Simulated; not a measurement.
## Gaps and forces of random alloy of the tetragonal HfO2 with Si on Hf sites line, x = 0.1875 (96 atoms) up the ladder of functionals

Wanted: a ladder of functionals for random alloy of the tetragonal HfO2 with Si on Hf sites line, x = 0.1875 (96 atoms) at one geometry.

Calculated with an electronic-structure code; Kohn-Sham DFT, PBE, PAW (set soft_2), plane waves.

### Step 1. Starting point

The cell holds 96 atoms: 26 Hf, 64 O and 6 Si. Its edges and angles: a = 10.020 Å, b = 10.020 Å, c = 10.322 Å, α = 90.0°, β = 90.0°, γ = 90.0°. It derives from HfO2 (tetragonal HfO2 with Si on Hf sites) and SiO2, repeated 2×2×2. Tetragonal HfO2 with Si on Hf sites: 96 atoms, 6 of 32 Hf sites given to Si at random, cell and internal coordinates interpolated linearly between the end members (Vegard's rule); not relaxed, displaced by a Gaussian of 0.02 Å. Lattice constants are starting values near those of PBE.

Limits known from the start: The host structure and its lattice constant were typed by rule, without a check against the phase diagram. The Brillouin zone is sampled at Γ only, in a cell whose shortest periodic width is 10 Å. Spin–orbit coupling is left out, which matters for the levels of the heavy elements.

### Step 2. Plane-wave single point

This run is the reference for what follows, at a cutoff of 420 eV.

Input file input.yaml:

```yaml
crystal:
  lattice:
    - [10.02043, 0.0, 0.0]
    - [0.0, 10.02043, 0.0]
    - [0.0, 0.0, 10.32235]
  atoms:
    - { symbol: Hf, position: [0.25324, 0.37378, 0.12398] }
    - { symbol: Hf, position: [0.24786, 0.12673, 0.37054] }
    - { symbol: O, position: [0.12848, 0.99848, 0.02562] }
    - { symbol: O, position: [0.1245, 0.00292, 0.27101] }
    - { symbol: O, position: [0.37436, 0.99923, 0.4772] }
    - { symbol: O, position: [0.3728, 0.99966, 0.2233] }
    - { symbol: Si, position: [8.0e-05, 0.12616, 0.12287] }
    - { symbol: Hf, position: [0.00228, 0.3768, 0.37597] }
    - { symbol: O, position: [0.3768, 0.24864, 0.02476] }
    - { symbol: O, position: [0.37313, 0.24947, 0.27603] }
    - { symbol: O, position: [0.12362, 0.24921, 0.47367] }
    - { symbol: O, position: [0.12331, 0.24866, 0.22498] }
    - { symbol: Hf, position: [0.24777, 0.37547, 0.62822] }
    - { symbol: Si, position: [0.25148, 0.12462, 0.87328] }
    - { symbol: O, position: [0.12351, 0.00338, 0.5251] }
    - { symbol: O, position: [0.12373, 0.00038, 0.77907] }
    - { symbol: O, position: [0.37524, 0.00123, 0.97558] }
    - { symbol: O, position: [0.3743, 0.99772, 0.72432] }
    - { symbol: Hf, position: [0.99958, 0.12617, 0.62663] }
    - { symbol: Hf, position: [0.00186, 0.37557, 0.87671] }
    - { symbol: O, position: [0.37349, 0.2525, 0.52599] }
    - { symbol: O, position: [0.37441, 0.25098, 0.77485] }
    - { symbol: O, position: [0.12726, 0.25303, 0.97923] }
    - { symbol: O, position: [0.12221, 0.24712, 0.72402] }
    - { symbol: Hf, position: [0.25032, 0.87675, 0.12561] }
    - { symbol: Hf, position: [0.24596, 0.62439, 0.3766] }
    - { symbol: O, position: [0.12546, 0.50152, 0.02457] }
    - { symbol: O, position: [0.1246, 0.50037, 0.27579] }
    - { symbol: O, position: [0.3754, 0.50024, 0.4737] }
    - { symbol: O, position: [0.37575, 0.50024, 0.22719] }
    - { symbol: Si, position: [0.00239, 0.62537, 0.12427] }
    - { symbol: Hf, position: [0.99873, 0.87585, 0.37515] }
    - { symbol: O, position: [0.37431, 0.75009, 0.0238] }
    - { symbol: O, position: [0.37639, 0.74911, 0.27737] }
    - { symbol: O, position: [0.12581, 0.75118, 0.47288] }
    - { symbol: O, position: [0.12534, 0.75148, 0.22315] }
    - { symbol: Hf, position: [0.24947, 0.87507, 0.62234] }
    - { symbol: Hf, position: [0.25063, 0.62669, 0.87333] }
    - { symbol: O, position: [0.1257, 0.49738, 0.52493] }
    - { symbol: O, position: [0.12178, 0.50224, 0.77579] }
    - { symbol: O, position: [0.37495, 0.49845, 0.97747] }
    - { symbol: O, position: [0.37893, 0.49629, 0.7274] }
    - { symbol: Hf, position: [0.00325, 0.62567, 0.62268] }
    - { symbol: Si, position: [0.00172, 0.87464, 0.87383] }
    - { symbol: O, position: [0.37254, 0.7511, 0.52654] }
    - { symbol: O, position: [0.37376, 0.75104, 0.77278] }
    - { symbol: O, position: [0.1266, 0.75009, 0.97464] }
    - { symbol: O, position: [0.1248, 0.75173, 0.72645] }
    - { symbol: Hf, position: [0.75106, 0.37527, 0.12515] }
    - { symbol: Hf, position: [0.75123, 0.12546, 0.37632] }
    - { symbol: O, position: [0.62438, 0.99514, 0.02701] }
    - { symbol: O, position: [0.62937, 0.00088, 0.27481] }
    - { symbol: O, position: [0.87473, 0.99976, 0.47503] }
    - { symbol: O, position: [0.87276, 0.99897, 0.22307] }
    - { symbol: Hf, position: [0.5005, 0.12441, 0.12596] }
    - { symbol: Si, position: [0.49965, 0.37697, 0.37541] }
    - { symbol: O, position: [0.87937, 0.24622, 0.02375] }
    - { symbol: O, position: [0.8768, 0.25505, 0.27452] }
    - { symbol: O, position: [0.62509, 0.24955, 0.47758] }
    - { symbol: O, position: [0.62443, 0.25136, 0.22438] }
    - { symbol: Si, position: [0.74746, 0.37563, 0.62597] }
    - { symbol: Hf, position: [0.75258, 0.12478, 0.8738] }
    - { symbol: O, position: [0.62612, 0.00048, 0.52554] }
    - { symbol: O, position: [0.62485, 0.00232, 0.77572] }
    - { symbol: O, position: [0.8788, 0.00222, 0.97628] }
    - { symbol: O, position: [0.87175, 0.0012, 0.72581] }
    - { symbol: Hf, position: [0.50162, 0.12708, 0.62422] }
    - { symbol: Hf, position: [0.50164, 0.37388, 0.87879] }
    - { symbol: O, position: [0.87234, 0.24649, 0.5218] }
    - { symbol: O, position: [0.87322, 0.24777, 0.77879] }
    - { symbol: O, position: [0.62435, 0.24732, 0.97716] }
    - { symbol: O, position: [0.62383, 0.24753, 0.7267] }
    - { symbol: Hf, position: [0.75124, 0.87413, 0.12773] }
    - { symbol: Hf, position: [0.75026, 0.62823, 0.37597] }
    - { symbol: O, position: [0.62811, 0.50022, 0.02264] }
    - { symbol: O, position: [0.62989, 0.49891, 0.27461] }
    - { symbol: O, position: [0.8736, 0.49959, 0.47547] }
    - { symbol: O, position: [0.8754, 0.50132, 0.22847] }
    [... 12 atom lines left out ...]
    - { symbol: Hf, position: [0.50167, 0.62808, 0.62647] }
    - { symbol: Hf, position: [0.50177, 0.87325, 0.87332] }
    - { symbol: O, position: [0.87212, 0.75246, 0.52451] }
    - { symbol: O, position: [0.87779, 0.74844, 0.77415] }
    - { symbol: O, position: [0.62519, 0.75184, 0.97512] }
    - { symbol: O, position: [0.62542, 0.75003, 0.72534] }
kpoints:
  mp_grid: { grid: [1, 1, 1] }
hamiltonian:
  xc: pbe
scf:
  occupations: { method: fixed }
output:
  forces: true
  stress: true
  populations: true
  dos:
    method: { smearing: { sigma: 0.08 } }
    de: 0.1
    projected: { site_lists: { Hf: [Hf], O: [O], Si: [Si] } }
  eigenvalues: true
  write_density: true
  write_potential: true
  volumetric_format: npy
```

On the command line:

```sh
dft run input.yaml --threads 4 --pin off --max-ram 8192MiB --backend cpu --events-out ev --progress --plain --runs-dir out
```

Numbers of over 12 decimals in the logs are rounded to 6 here.

Output:

```text
Engine: dft, aarch64-unknown-linux-gnu
Pseudopotentials: kind: paw
Pseudopotential: Hf, paw, valence charge 26, recommended cutoff 420 eV (normal), Hf.paw
Pseudopotential: O, paw, valence charge 6, recommended cutoff 420 eV (normal), O.paw
Pseudopotential: Si, paw, valence charge 4, recommended cutoff 420 eV (normal), Si.paw
[... 5 lines on functional and potentials left out ...]
Crystal: 96 atoms, lattice volume = 1036.457 Å³
Basis set: ecut = 420 eV, 20231 PW (Γ), exchange–correlation on 144×144×144 points (8 copies of the dense FFT grid, shifted against one another)
Bands: 651, of which v1, the nominal top of the filled ones, is band 542 counted from 1 (541 counted from 0)
Symmetry: 1 space group operations
Space group: P1 (ITA 1), of the structure as read, at distance tolerance 1.0e-4 Å
k-points: 1
[... 7 lines on functional and potentials left out ...]
Initial density: superposition of atomic densities (neutral atoms: chi_scale 0, normalization atom), corrected by the library's trained network
Initial wavefunctions: pseudopotential atomic-orbital guess
Functional: x = pbe(κ = 0.804, μ = 0.219515), c = pbe(β = 0.066725)
SCF iter   1: F=—  HF=-449013.138531 eV  |F-HF|=—  |Δ(HF+E_count)|=         —  Δρ=4.92e-3  dr2=2.66e-1  ethr=1.77e-3  ⟨swp⟩=5.0  Hψ=1826  notcnv=0  defer=107
preconditioner: auto → Resta (q_TF=auto, 2.749 Å⁻¹)  ε∞=5.5  [insulator: Δε(μ)=2.486 eV  Ē_g=17.512 eV  n_scr=372 (ndim 8)  ℏωp=37.1 eV  f_vac=0.049  ε∞_Penn≈5.5]
SCF iter   2: F=—  HF=-449013.109807 eV  |F-HF|=—  |Δ(HF+E_count)|=   2.87e-2  Δρ=2.54e-3  dr2=4.95e-2  ethr=2.46e-5  ⟨swp⟩=2.0  Hψ=1188  notcnv=0  defer=107
SCF iter   3: F=—  HF=-449013.106583 eV  |F-HF|=—  |Δ(HF+E_count)|=   3.22e-3  Δρ=1.06e-3  dr2=1.40e-2  ethr=4.57e-6  ⟨swp⟩=2.0  Hψ=980  notcnv=0  defer=107
SCF iter   4: F=—  HF=-449013.105272 eV  |F-HF|=—  |Δ(HF+E_count)|=   1.31e-3  Δρ=2.94e-4  dr2=9.25e-4  ethr=1.29e-6  ⟨swp⟩=2.0  Hψ=987  notcnv=0  defer=107
SCF iter   5: F=—  HF=-449013.105361 eV  |F-HF|=—  |Δ(HF+E_count)|=   8.89e-5  Δρ=1.97e-4  dr2=3.75e-4  ethr=8.53e-8  ⟨swp⟩=2.0  Hψ=986  notcnv=0  defer=103
SCF iter   6: F=—  HF=-449013.105347 eV  |F-HF|=—  |Δ(HF+E_count)|=   1.34e-5  Δρ=5.26e-5  dr2=2.63e-5  ethr=3.46e-8  ⟨swp⟩=2.0  Hψ=986  notcnv=0  defer=103
SCF iter   7: F=—  HF=-449013.105902 eV  |F-HF|=—  |Δ(HF+E_count)|=   5.54e-4  Δρ=3.16e-5  dr2=9.72e-6  ethr=2.42e-9  ⟨swp⟩=2.0  Hψ=1090  notcnv=0  defer=103
SCF iter   8: F=—  HF=-449013.105904 eV  |F-HF|=—  |Δ(HF+E_count)|=   2.85e-6  Δρ=1.02e-5  dr2=1.18e-6  ethr=8.96e-10  ⟨swp⟩=2.0  Hψ=986  notcnv=0  defer=103
SCF iter   9: F=—  HF=-449013.105905 eV  |F-HF|=—  |Δ(HF+E_count)|=   7.72e-7  Δρ=6.56e-6  dr2=4.08e-7  ethr=1.09e-10  ⟨swp⟩=2.0  Hψ=1067  notcnv=0  defer=103
SCF iter  10: F=-449013.105905 eV  HF=-449013.105905 eV  |F-HF|=1.06e-8  |Δ(HF+E_count)|=   6.52e-9  Δρ=2.30e-6  dr2=4.72e-8  ethr=9.23e-12  ⟨swp⟩=16.0  Hψ=5719  notcnv=0
SCF 1 converged in 10 iterations: F = -449013.105905 eV  dr2 = 4.72e-8
  greatest PAW one-centre occupation: 0.999 electrons in one spin orbital (limit 2), on the Hf atom at site 90 (counted from 0), in its partial waves of l = 0
SCF converged after 10 iterations
Free energy (F): -449013.105905 eV
Harris-Foulkes:  -449013.105905 eV  (|F-HF|=1.06e-8)
Internal energy: -449013.105905 eV  (E = F + TS)
E sigma→0 (E₀):  -449013.105905 eV
Fermi energy:    13.812239 eV
--- Per-component energies (eV) ---
  E_band       = 459.466987
  E_kinetic    = 22456.989658
  E_local      = -173652.734046  (includes V_loc(G=0)·N_el)
  E_nonlocal   = -29115.838617
  E_hartree    = 79637.625558
  E_xc         = -12864.022693
  E_vxc        = -13245.092772  (∫ρ·V_xc dr)
  E_paw        = -193302.697586  (= ΣΔE_a)
  E_vpaw       = 34740.743330  (= ΣTr[D̂ρ^β])
  E_aug_tail   = 0.159352  (compensation charges beyond the density's cutoff)
  E_ewald      = -142172.587532
  E_smearing   = -0.000000  (= −TS)
  E_closure    = -0.000000  (closes the sum)
  Σ components = -449013.105905   (vs F -449013.105905, Δ=0.00e0)
--- Forces (eV/Å), atoms counted from 1 ---
  atom   1  Hf    -0.06717649     0.02490624     0.23141036
  atom   2  Hf    -0.12013756    -0.63995893     1.15484063
  atom   3  O     -2.35692369     2.51190368     0.57376777
  atom   4  O     -0.49798711    -0.52200829     0.30602201
  atom   5  O      0.02583776     0.08561725    -0.66852405
  atom   6  O      0.63379591     0.32728822     0.53943237
  atom   7  Si     0.22689215    -0.33161474    -0.34728799
  atom   8  Hf    -0.94438377    -0.02107028    -0.19935708
  atom   9  O     -0.16019515     0.07429702    -0.03290375
  atom  10  O      2.12654862     2.32712471     0.85605565
  atom  11  O      0.03056802     0.06249605     0.22337138
  atom  12  O     -1.50639868    -1.66424496    -1.60451187
  atom  13  Hf     0.86826317    -0.68541690    -0.28114137
  atom  14  Si     0.06761066    -0.37899260     0.62076687
[...]
atom  95  O     -0.00816042    -0.25051231     0.07411222
  atom  96  O      0.10562173     0.30676530     0.48010540
  max |Σ_I F_I| component: 8.09e-5 eV/Å
--- Stress (GPa, compression-positive) ---
        1.883082       0.158381       0.172952
        0.158381       1.803409       0.223944
        0.172952       0.223944       3.714788
  P = ⅓ Tr σ = 2.4671 GPa (24.671 kbar)
--- Band table (eV) ---
  k-point 0: bands = ["-46.6226", "-46.6068", "-46.6010", "-46.5893", [... 635 levels ...], "22.1240", "22.1824", "22.1883", "22.2718", "22.3311", "22.4115", "22.4369", "22.4720", "22.5002", "22.5510", "22.6155", "22.6461"]
--- Löwdin populations: 96 sites ---
  site symbol       q [e]
     0     Hf     24.5600
     1     Hf     24.5685
     2      O      6.6354
[...]
95      O      6.6491
  spilling = 0.003029 (of n_electrons = 1084.000000)
```

Wall time 52 s (4 threads of Arm Neoverse V1, shared host); peak memory 1.9 GiB.

Reading the cycles: dr2 is the Hartree energy of the density residual (eV), the measure of convergence; HF is the Harris–Foulkes estimate of the energy, which meets the free energy F at convergence.

The run gave:

```yaml
free_energy: -449013.1059 eV
free_energy_per_atom: -4677.2199 eV/atom
scf_cycles: 10
pressure: 2.467 GPa
r_m_s_force_component: 0.9733 eV/Å
longest_force: 3.666 eV/Å
fermi_energy: 13.81 eV
spacing_of_highest_filled_and_lowest_empty_level: 2.445 eV
spilling_of_the_projection: 0.003029
```

The r.m.s. force component of 0.97 eV/Å and the pressure of 2.5 GPa set the scale for the differences below.

(Continued in part 2 of 3.)

[Logs are printed without paths, hosts, clocks, repeated set-up lines and the standing remarks that a program may print on its own settings, such as how far it seeks lower states.]

[Hosts, paths, dates, database ids (printed as entryN), source tags and the programs' standing remarks are cut or masked in the printed files.]
